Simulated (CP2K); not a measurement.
The N K edge of cyanocyclopropane was computed by TDDFT (CP2K XAS_TDP, aug-cc-pVDZ, TDA) at these levels: PBEh(45%), PBEh(45%) + GW2X and PBEh(60%). The first three lines of N1 (bonded to C) with a strength over 0.0015, energy in eV and strength:

| run | first | second | third |
| --- | --- | --- | --- |
| 1 | 400.20 (0.062) | 400.61 (0.059) | 406.70 (0.008) |
| 2 | 400.94 (0.054) | 401.28 (0.051) | 406.07 (0.004) |
| 3 | 395.53 (0.055) | 395.87 (0.052) | 400.66 (0.004) |

Which run is which?

Run 1: PBEh(60%) (60 % exact exchange). Run 2: PBEh(45%) + GW2X (45 % exact exchange). Run 3: PBEh(45%) (45 % exact exchange). Self-interaction lifts the core level, so the uncorrected lines rise with the share of exact exchange. The GW2X run keeps the spacings of its parent: 0.34 eV between the first two lines in run 2, 0.34 eV in run 3. Its shift is +5.41 eV, since the Kohn–Sham level at this share of exchange lies that far above the quasiparticle level.

Run times and hardware (CP2K, core-level spectrum, C4H5N, 10 atoms, basis aug-cc-pVDZ), all on 2 threads of Arm Neoverse V1, shared host:

| level | runs | wall time |
| --- | --- | --- |
| PBEh(45%), all-electron | 2 | 18 to 65 s each |
| PBEh(60%), all-electron | 1 | 63 s |

[Hosts, paths, dates, database ids (printed as entryN), source tags and the programs' standing remarks are cut or masked in the printed files.]
